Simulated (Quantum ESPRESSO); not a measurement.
# Strain and the band edges of YSb (invented, zincblende type)

Aim: how do the band edges of YSb (invented, zincblende type) move and split under small strains? The cell was relaxed beforehand at this level; its volume lies 25.5 % under that of the starting entry.

Main program and level: Quantum ESPRESSO 7.5; DFT PBE, scalar-relativistic, plane waves, SSSP efficiency pseudopotentials.

Most raw output is cut from this account.

## Step 1: The starting structure

It takes space group F-43m (No. 216, cubic). Conventional cell: a = 6.950 Å, b = 6.950 Å, c = 6.950 Å, α = 90.00°, β = 90.00°, γ = 90.00°. Nearest to Y lie 4 Sb at 3.01 Å. Nearest to Sb lie 4 Y at 3.01 Å. Farther neighbours are not listed.

## Step 2: Ground state

The self-consistent density of the unstrained cell, on which its band runs build.

File scf.in:

```
&CONTROL
  calculation = 'scf'
  prefix      = 'x'
  outdir      = './tmp'
  pseudo_dir  = './pseudo'
  tprnfor     = .true.
  tstress     = .true.
/
&SYSTEM
  ibrav       = 0
  nat         = 2
  ntyp        = 2
  ecutwfc     = 45.0
  ecutrho     = 360.0
  occupations = 'fixed'
  nbnd        = 15
/
&ELECTRONS
  conv_thr         = 1.0d-12
  mixing_beta      = 0.7
  electron_maxstep = 100
/
ATOMIC_SPECIES
 Y      88.9058  Y.upf
 Sb    121.7600  Sb.upf
CELL_PARAMETERS angstrom
     0.000000000    3.474765714    3.474765714
     3.474765714    0.000000000    3.474765714
     3.474765714    3.474765714    0.000000000
ATOMIC_POSITIONS crystal
 Y      0.000000000   0.000000000   0.000000000
 Sb     0.250000000   0.250000000   0.250000000
K_POINTS automatic
 6 6 6 0 0 0
```

Started as:

```
OMP_NUM_THREADS=1 mpirun -n 4 pw.x -nk 4 -in scf.in > scf.out
```

Elapsed: 7.1 s, on 4 MPI ranks of AMD EPYC 9R45 (Zen 5), shared host; peak memory 0.14 GiB; 27 s of CPU time.

Numbers from this step:

| Property | Result |
| --- | --- |
| free energy | -3708.1611 eV |
| energy per atom | -1854.0805 eV |
| volume per atom | 41.95 Å³ |
| pressure | -0.1170 GPa |
| gap on the ground-state mesh | 1.469 eV |

At this level the gap is 1.47 eV on the k-mesh of the self-consistent run, which can miss the band edges.

## Step 3: Curvature at the band edges

Central differences along 13 directions give the curvature at each extremum. Two step lengths are used, which the caption names.

File bands.in:

```
&CONTROL
  verbosity = 'high'
  calculation = 'bands'
  prefix      = 'x'
  outdir      = './tmp'
  pseudo_dir  = './pseudo'
/
&SYSTEM
  nbnd = 21
  ibrav       = 0
  nat         = 2
  ntyp        = 2
  ecutwfc     = 45.0
  ecutrho     = 360.0
  occupations = 'fixed'
/
&ELECTRONS
  diago_full_acc = .true.
  diago_thr_init = 1.0d-9
  conv_thr         = 1.0d-12
  mixing_beta      = 0.7
  electron_maxstep = 100
/
ATOMIC_SPECIES
 Y      88.9058  Y.upf
 Sb    121.7600  Sb.upf
CELL_PARAMETERS angstrom
     0.000000000    3.474765714    3.474765714
     3.474765714    0.000000000    3.474765714
     3.474765714    3.474765714    0.000000000
ATOMIC_POSITIONS crystal
 Y      0.000000000   0.000000000   0.000000000
 Sb     0.250000000   0.250000000   0.250000000
K_POINTS crystal
 106
   0.000000000 -0.500000000 -0.500000000 1
   0.000000000 -0.477878954 -0.477878954 1
   0.022121046 -0.500000000 -0.477878954 1
   0.022121046 -0.477878954 -0.500000000 1
   0.015641941 -0.484358059 -0.468716117 1
  -0.015641941 -0.484358059 -0.500000000 1
   0.015641941 -0.468716117 -0.484358059 1
  -0.015641941 -0.500000000 -0.484358059 1
      [... 98 more points cut here ...]
```

Started as:

```
OMP_NUM_THREADS=1 mpirun -n 4 pw.x -nk 4 -in bands.in > bands.out
```

It took 6.5 s on 4 MPI ranks; peak memory 0.12 GiB.

This step gave:

| Item | Value |
| --- | --- |
| gap | 1.468 eV |
| least direct gap at the extrema | 1.468 eV |

Principal masses from central differences at 0.008 and 0.03 1/Å; none where several bands meet, where no mass tensor could be fitted or where the gap at the point is too small for a parabola; 0.04 and 0.08 1/Å away from Γ, extrapolated to zero step, since the plane-wave count jumps with k. Band extrema:

| band | point | k1 | k2 | k3 | valleys in the zone | degeneracy | E - E_VBM (eV) | direct gap there (eV) | m1 (m_e) | m2 (m_e) | m3 (m_e) | DOS mass of one valley (m_e) | conductivity mass (m_e) | non-parabolicity (1/eV) |
| --- | --- | --- | --- | --- | --- | --- | --- | --- | --- | --- | --- | --- | --- | --- |
| conduction | X | 0 | -0.5 | -0.5 | 3 | 1 | 1.468 | 1.468 | 2.24 | 3.67 | 3.67 | 3.12 | 3.03 | - |
| valence | X | 0 | -0.5 | -0.5 | 3 | 2 | 0 | 1.468 | - | - | - | - | - | - |

The refined gap is 1.468 eV, within a few meV of the value on the ground-state mesh. Spin–orbit coupling is left out, and with these heavy atoms it can move the edges and change the masses.

## Step 4: Ground state of the strained cell: uniform, +1 %

Uniform scaling of the cell gives the volume potentials and the stiffness against it.

The cell differs from the one that the last finished run ended in (a 4.914 → 4.963 Å, b 4.914 → 4.963 Å, c 4.914 → 4.963 Å).

scf.in, as its differences from that of step 2:

```diff
@@ -18,3 +18,3 @@
 &ELECTRONS
-  conv_thr         = 1.0d-12
+  conv_thr         = 1.0d-10
   mixing_beta      = 0.7
@@ -26,5 +26,5 @@
 CELL_PARAMETERS angstrom
-     0.000000000    3.474765714    3.474765714
-     3.474765714    0.000000000    3.474765714
-     3.474765714    3.474765714    0.000000000
+     0.000000000    3.509513371    3.509513371
+     3.509513371    0.000000000    3.509513371
+     3.509513371    3.509513371    0.000000000
 ATOMIC_POSITIONS crystal
```

Started as:

```
OMP_NUM_THREADS=1 mpirun -n 4 pw.x -nk 4 -in scf.in > scf.out
```

The job ended after 9.1 s (4 MPI ranks; peak memory 0.25 GiB; 35 s of CPU time).

The run ends at a pressure of -1.17 GPa.

## Step 5: Strained cell: uniform, +1 %

The levels at the band extrema in this cell.

File bands.in:

```
&CONTROL
  verbosity = 'high'
  calculation = 'bands'
  prefix      = 'x'
  outdir      = './tmp'
  pseudo_dir  = './pseudo'
/
&SYSTEM
  nbnd = 20
  ibrav       = 0
  nat         = 2
  ntyp        = 2
  ecutwfc     = 45.0
  ecutrho     = 360.0
  occupations = 'fixed'
/
&ELECTRONS
  diago_full_acc = .true.
  diago_thr_init = 1.0d-9
  conv_thr         = 1.0d-10
  mixing_beta      = 0.7
  electron_maxstep = 100
/
ATOMIC_SPECIES
 Y      88.9058  Y.upf
 Sb    121.7600  Sb.upf
CELL_PARAMETERS angstrom
     0.000000000    3.509513371    3.509513371
     3.509513371    0.000000000    3.509513371
     3.509513371    3.509513371    0.000000000
ATOMIC_POSITIONS crystal
 Y      0.000000000   0.000000000   0.000000000
 Sb     0.250000000   0.250000000   0.250000000
K_POINTS crystal
 6
   0.000000000  0.500000000  0.500000000 1
   0.500000000  0.000000000  0.500000000 1
   0.500000000  0.500000000  0.000000000 1
   0.000000000  0.500000000  0.500000000 1
   0.500000000  0.000000000  0.500000000 1
   0.500000000  0.500000000  0.000000000 1
```

Started as:

```
OMP_NUM_THREADS=1 mpirun -n 4 pw.x -nk 4 -in bands.in > bands.out
```

Run time: 2.1 s. Hardware: 4 MPI ranks; peak memory 0.25 GiB.

From the highest filled level of the list; bands 1 to 13 are filled. Levels at the listed points:

| k1 | k2 | k3 | band 11 (eV) | band 12 (eV) | band 13 (eV) | band 14 (eV) | band 15 (eV) | band 16 (eV) |
| --- | --- | --- | --- | --- | --- | --- | --- | --- |
| 0 | 0.5 | 0.5 | -1.759 | 0 | 0 | 1.496 | 2.596 | 3.289 |
| 0.5 | 0 | 0.5 | -1.759 | 0 | 0 | 1.496 | 2.596 | 3.289 |
| 0.5 | 0.5 | 0 | -1.759 | 0 | 0 | 1.496 | 2.596 | 3.289 |
| 0 | 0.5 | 0.5 | -1.759 | 0 | 0 | 1.496 | 2.596 | 3.289 |
| 0.5 | 0 | 0.5 | -1.759 | 0 | 0 | 1.496 | 2.596 | 3.289 |
| 0.5 | 0.5 | 0 | -1.759 | 0 | 0 | 1.496 | 2.596 | 3.289 |

## Step 6: Ground state of the strained cell: uniform, -1 %

The opposite sign, so that central differences cancel the even orders.

The cell differs from the one that the last finished run ended in (a 4.963 → 4.865 Å, b 4.963 → 4.865 Å, c 4.963 → 4.865 Å).

scf.in, as its differences from that of step 4:

```diff
@@ -26,5 +26,5 @@
 CELL_PARAMETERS angstrom
-     0.000000000    3.509513371    3.509513371
-     3.509513371    0.000000000    3.509513371
-     3.509513371    3.509513371    0.000000000
+     0.000000000    3.440018057    3.440018057
+     3.440018057    0.000000000    3.440018057
+     3.440018057    3.440018057    0.000000000
 ATOMIC_POSITIONS crystal
```

Started as:

```
OMP_NUM_THREADS=1 mpirun -n 4 pw.x -nk 4 -in scf.in > scf.out
```

Wall time 6.4 s (4 MPI ranks); peak memory 0.25 GiB; 25 s of CPU time.

The run ends at a pressure of 1.08 GPa.

## Step 7: Strained cell: uniform, -1 %

bands.in, as its differences from that of step 5:

```diff
@@ -27,5 +27,5 @@
 CELL_PARAMETERS angstrom
-     0.000000000    3.509513371    3.509513371
-     3.509513371    0.000000000    3.509513371
-     3.509513371    3.509513371    0.000000000
+     0.000000000    3.440018057    3.440018057
+     3.440018057    0.000000000    3.440018057
+     3.440018057    3.440018057    0.000000000
 ATOMIC_POSITIONS crystal
```

Started as:

```
OMP_NUM_THREADS=1 mpirun -n 4 pw.x -nk 4 -in bands.in > bands.out
```

The job ended after 2.2 s (4 MPI ranks; peak memory 0.25 GiB; 7.9 s of CPU time).

From the highest filled level of the list; bands 1 to 13 are filled. Levels at the listed points:

| k1 | k2 | k3 | band 11 (eV) | band 12 (eV) | band 13 (eV) | band 14 (eV) | band 15 (eV) | band 16 (eV) |
| --- | --- | --- | --- | --- | --- | --- | --- | --- |
| 0 | 0.5 | 0.5 | -1.889 | 0 | 0 | 1.437 | 2.705 | 3.41 |
| 0.5 | 0 | 0.5 | -1.889 | 0 | 0 | 1.437 | 2.705 | 3.41 |
| 0.5 | 0.5 | 0 | -1.889 | 0 | 0 | 1.437 | 2.705 | 3.41 |
| 0 | 0.5 | 0.5 | -1.889 | 0 | 0 | 1.437 | 2.705 | 3.41 |
| 0.5 | 0 | 0.5 | -1.889 | 0 | 0 | 1.437 | 2.705 | 3.41 |
| 0.5 | 0.5 | 0 | -1.889 | 0 | 0 | 1.437 | 2.705 | 3.41 |

## Step 8: Ground state of the strained cell: along z, +1 %

A stretch along z lowers the symmetry: it can split degenerate edges and shift valleys on the z axis against those on x and y.

The cell differs from the one that the last finished run ended in (a 4.865 → 4.939 Å, b 4.865 → 4.939 Å, c 4.865 → 4.914 Å, γ 60.0 → 59.7°).

scf.in, as its differences from that of step 6:

```diff
@@ -26,5 +26,5 @@
 CELL_PARAMETERS angstrom
-     0.000000000    3.440018057    3.440018057
-     3.440018057    0.000000000    3.440018057
-     3.440018057    3.440018057    0.000000000
+     0.000000000    3.474765714    3.509513371
+     3.474765714    0.000000000    3.509513371
+     3.474765714    3.474765714    0.000000000
 ATOMIC_POSITIONS crystal
```

Started as:

```
OMP_NUM_THREADS=1 mpirun -n 4 pw.x -nk 4 -in scf.in > scf.out
```

Run time: 7.8 s. Hardware: 4 MPI ranks; peak memory 0.25 GiB.

The run ends at a pressure of -0.48 GPa.

## Step 9: Strained cell: along z, +1 %

bands.in, as its differences from that of step 7:

```diff
@@ -27,5 +27,5 @@
 CELL_PARAMETERS angstrom
-     0.000000000    3.440018057    3.440018057
-     3.440018057    0.000000000    3.440018057
-     3.440018057    3.440018057    0.000000000
+     0.000000000    3.474765714    3.509513371
+     3.474765714    0.000000000    3.509513371
+     3.474765714    3.474765714    0.000000000
 ATOMIC_POSITIONS crystal
```

Started as:

```
OMP_NUM_THREADS=1 mpirun -n 4 pw.x -nk 4 -in bands.in > bands.out
```

Wall time 2.3 s (4 MPI ranks); peak memory 0.25 GiB.

From the highest filled level of the list; bands 1 to 13 are filled. Levels at the listed points:

| k1 | k2 | k3 | band 11 (eV) | band 12 (eV) | band 13 (eV) | band 14 (eV) | band 15 (eV) | band 16 (eV) |
| --- | --- | --- | --- | --- | --- | --- | --- | --- |
| 0 | 0.5 | 0.5 | -1.815 | -0.041 | -0.0264 | 1.462 | 2.61 | 3.308 |
| 0.5 | 0 | 0.5 | -1.815 | -0.041 | -0.0264 | 1.462 | 2.61 | 3.308 |
| 0.5 | 0.5 | 0 | -1.839 | 0 | 0 | 1.442 | 2.606 | 3.31 |
| 0 | 0.5 | 0.5 | -1.815 | -0.041 | -0.0264 | 1.462 | 2.61 | 3.308 |
| 0.5 | 0 | 0.5 | -1.815 | -0.041 | -0.0264 | 1.462 | 2.61 | 3.308 |
| 0.5 | 0.5 | 0 | -1.839 | 0 | 0 | 1.442 | 2.606 | 3.31 |

## Step 10: Ground state of the strained cell: along z, -1 %

The cell differs from the one that the last finished run ended in (a 4.939 → 4.890 Å, b 4.939 → 4.890 Å, α 60.2 → 59.8°, β 60.2 → 59.8°, γ 59.7 → 60.3°).

scf.in, as its differences from that of step 8:

```diff
@@ -26,4 +26,4 @@
 CELL_PARAMETERS angstrom
-     0.000000000    3.474765714    3.509513371
-     3.474765714    0.000000000    3.509513371
+     0.000000000    3.474765714    3.440018057
+     3.474765714    0.000000000    3.440018057
      3.474765714    3.474765714    0.000000000
```

Started as:

```
OMP_NUM_THREADS=1 mpirun -n 4 pw.x -nk 4 -in scf.in > scf.out
```

Run time: 7.8 s. Hardware: 4 MPI ranks; peak memory 0.25 GiB.

The run ends at a pressure of 0.26 GPa.

## Step 11: Strained cell: along z, -1 %

bands.in, as its differences from that of step 9:

```diff
@@ -27,4 +27,4 @@
 CELL_PARAMETERS angstrom
-     0.000000000    3.474765714    3.509513371
-     3.474765714    0.000000000    3.509513371
+     0.000000000    3.474765714    3.440018057
+     3.474765714    0.000000000    3.440018057
      3.474765714    3.474765714    0.000000000
```

Started as:

```
OMP_NUM_THREADS=1 mpirun -n 4 pw.x -nk 4 -in bands.in > bands.out
```

Wall time 2.2 s (4 MPI ranks); peak memory 0.25 GiB.

From the highest filled level of the list; bands 1 to 13 are filled. Levels at the listed points:

| k1 | k2 | k3 | band 11 (eV) | band 12 (eV) | band 13 (eV) | band 14 (eV) | band 15 (eV) | band 16 (eV) |
| --- | --- | --- | --- | --- | --- | --- | --- | --- |
| 0 | 0.5 | 0.5 | -1.871 | -0.0147 | 0 | 1.433 | 2.647 | 3.354 |
| 0.5 | 0 | 0.5 | -1.871 | -0.0147 | 0 | 1.433 | 2.647 | 3.354 |
| 0.5 | 0.5 | 0 | -1.846 | -0.0415 | -0.0415 | 1.454 | 2.653 | 3.35 |
| 0 | 0.5 | 0.5 | -1.871 | -0.0147 | 0 | 1.433 | 2.647 | 3.354 |
| 0.5 | 0 | 0.5 | -1.871 | -0.0147 | 0 | 1.433 | 2.647 | 3.354 |
| 0.5 | 0.5 | 0 | -1.846 | -0.0415 | -0.0415 | 1.454 | 2.653 | 3.35 |

## Step 12: Ground state of the strained cell: shear along [111], +1 %

A shear along [111] gives the trigonal potential and C44. The ions follow it, since the sublattices can shift against each other.

The cell differs from the one that the last finished run ended in (a 4.890 → 4.964 Å, b 4.890 → 4.964 Å, c 4.914 → 4.964 Å, α 59.8 → 58.7°, β 59.8 → 58.7°, γ 60.3 → 58.7°).

File relax.in:

```
&CONTROL
  calculation   = 'relax'
  prefix        = 'x'
  outdir        = './tmp'
  pseudo_dir    = './pseudo'
  tprnfor       = .true.
  tstress       = .true.
  forc_conv_thr = 1.5d-04
  etot_conv_thr = 1.0d-06
  nstep         = 40
/
&SYSTEM
  ibrav       = 0
  nat         = 2
  ntyp        = 2
  ecutwfc     = 45.0
  ecutrho     = 360.0
  occupations = 'fixed'
  nbnd        = 15
/
&ELECTRONS
  conv_thr         = 1.0d-10
  mixing_beta      = 0.7
  electron_maxstep = 100
/
&IONS
/
ATOMIC_SPECIES
 Y      88.9058  Y.upf
 Sb    121.7600  Sb.upf
CELL_PARAMETERS angstrom
     0.069495314    3.509513371    3.509513371
     3.509513371    0.069495314    3.509513371
     3.509513371    3.509513371    0.069495314
ATOMIC_POSITIONS crystal
 Y      0.000000000   0.000000000   0.000000000
 Sb     0.250000000   0.250000000   0.250000000
K_POINTS automatic
 6 6 6 0 0 0
```

Started as:

```
OMP_NUM_THREADS=1 mpirun -n 4 pw.x -nk 4 -in relax.in > relax.out
```

Wall time 30 s (4 MPI ranks); peak memory 0.25 GiB.

The relaxation ends 3.4 meV an atom lower, with a largest force of 1.3e-4 eV/Å.

## Step 13: Strained cell: shear along [111], +1 %

bands.in, as its differences from that of step 11:

```diff
@@ -2,6 +2,6 @@
   verbosity = 'high'
-  calculation = 'bands'
-  prefix      = 'x'
-  outdir      = './tmp'
-  pseudo_dir  = './pseudo'
+  calculation   = 'bands'
+  prefix        = 'x'
+  outdir        = './tmp'
+  pseudo_dir    = './pseudo'
 /
@@ -27,8 +27,8 @@
 CELL_PARAMETERS angstrom
-     0.000000000    3.474765714    3.440018057
-     3.474765714    0.000000000    3.440018057
-     3.474765714    3.474765714    0.000000000
+     0.069495314    3.509513371    3.509513371
+     3.509513371    0.069495314    3.509513371
+     3.509513371    3.509513371    0.069495314
 ATOMIC_POSITIONS crystal
- Y      0.000000000   0.000000000   0.000000000
- Sb     0.250000000   0.250000000   0.250000000
+ Y      0.002136400   0.002136400   0.002136400
+ Sb     0.247863600   0.247863600   0.247863600
 K_POINTS crystal
```

Started as:

```
OMP_NUM_THREADS=1 mpirun -n 4 pw.x -nk 4 -in bands.in > bands.out
```

The job ended after 2.1 s (4 MPI ranks; peak memory 0.25 GiB).

From the highest filled level of the list; bands 1 to 13 are filled. Levels at the listed points:

| k1 | k2 | k3 | band 11 (eV) | band 12 (eV) | band 13 (eV) | band 14 (eV) | band 15 (eV) | band 16 (eV) |
| --- | --- | --- | --- | --- | --- | --- | --- | --- |
| 0 | 0.5 | 0.5 | -1.877 | -0.1142 | 0 | 1.413 | 2.594 | 3.295 |
| 0.5 | 0 | 0.5 | -1.877 | -0.1142 | 0 | 1.413 | 2.594 | 3.295 |
| 0.5 | 0.5 | 0 | -1.877 | -0.1142 | 0 | 1.413 | 2.594 | 3.295 |
| 0 | 0.5 | 0.5 | -1.877 | -0.1142 | 0 | 1.413 | 2.594 | 3.295 |
| 0.5 | 0 | 0.5 | -1.877 | -0.1142 | 0 | 1.413 | 2.594 | 3.295 |
| 0.5 | 0.5 | 0 | -1.877 | -0.1142 | 0 | 1.413 | 2.594 | 3.295 |

[end of part 1 of 2]

[Launcher and loader lines and one remark on files are left out of these logs.]

[Logs are printed without paths, hosts, clocks, repeated set-up lines and the standing remarks that a program may print on its own settings, such as how far it seeks lower states.]

[Hosts, paths, dates, database ids (printed as entryN), source tags and the programs' standing remarks are cut or masked in the printed files.]
